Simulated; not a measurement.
# SnO2 monolayer (2H): optical mode 3 A2'' against strain, fitted and tested on a withheld row

System: SnO2 monolayer (2H), 1 Sn and 2 O in the cell. From the study “SnO2 monolayer (2H): modes against biaxial strain in the plane of the sheet”.

Method: DFT PBE, scalar-relativistic, plane waves, PAW; PAW set soft_1. Settings shared by all rows: cutoff 420 eV. These are harmonic frequencies at zero temperature: anharmonic shifts, linewidths and thermal expansion are left out. Spin-orbit coupling is left out, which can matter for the heavy elements here. The starting cell was built on a prototype and not taken from a measurement. Only the zone centre was solved, so an instability at another wavevector cannot show here. In a sheet the LO-TO splitting vanishes at the zone centre, so no such term is missing here.

Optical modes are counted from below at rest and tracked from member to member by their patterns, and modes that stay within 0.3 cm⁻¹ of each other stand once; labels, where given, are those at rest; imaginary frequencies occur in the series; the cell is clamped and the atoms are relaxed.

The table, with one value held back:

```csv
strain (%),optical mode 3 A2'' (cm⁻¹)
-3,556.6
-2,542.1
-1,527.7
0,513.4
1,499.0
2,484.7
3,?
4,456.0
5,441.5
```

What optical mode 3 A2'' should the row at strain = 3 % hold? Fit a suitable law to the other rows.

**Law.** A mode that keeps its pattern shifts smoothly with strain, linearly at first; a cubic holds the slope and its change. In symbols, ω = c0 + c1 x + c2 x² + c3 x³, x in %, with optical mode 3 A2'' in cm⁻¹.

**Fit.** Least squares on 8 rows gives c0 = 513.355, c1 = -14.333, c2 = 0.014219 and c3 = -0.0042892.

```csv
strain (%),computed,fit,computed − fit
-3,556.6,556.60,0.00
-2,542.1,542.11,-0.01
-1,527.7,527.71,-0.01
0,513.4,513.36,0.04
1,499.0,499.03,-0.03
2,484.7,484.71,-0.01
4,456.0,455.98,0.02
5,441.5,441.51,-0.01
```

At zero strain the mode shifts by -14.3 cm⁻¹, or -2.79 %, for each percent of strain.

**Prediction.** At strain = 3 % the law predicts 470.37 cm⁻¹. The computed value is 470.4 cm⁻¹, within one unit of its last digit of the prediction. The row lies between fitted rows, so this is an interpolation. The miss is of the size of the rounding of the printed values.

Measured cost of this study's runs, whether or not they are used above (PBE, SnO2, 3 atoms, cutoff 420 eV), all on 4 threads of Arm Neoverse V1, shared host:

| run | k-mesh | runs | wall time |
| --- | --- | --- | --- |
| cell relaxation | 15×15×1 | 1 | 37 s |
| cell relaxation | 12×12×1 | 2 | 6.3 to 9.5 s each |
| DFPT phonons | 12×12×1 | 9 | 32 to 38 s each |
| relaxation of atoms | 12×12×1 | 8 | 8.8 to 9.6 s each |

[Logs are printed without paths, hosts, clocks, repeated set-up lines and the standing remarks that a program may print on its own settings, such as how far it seeks lower states.]

[Hosts, paths, dates, database ids (printed as entryN), source tags and the programs' standing remarks are cut or masked in the printed files.]
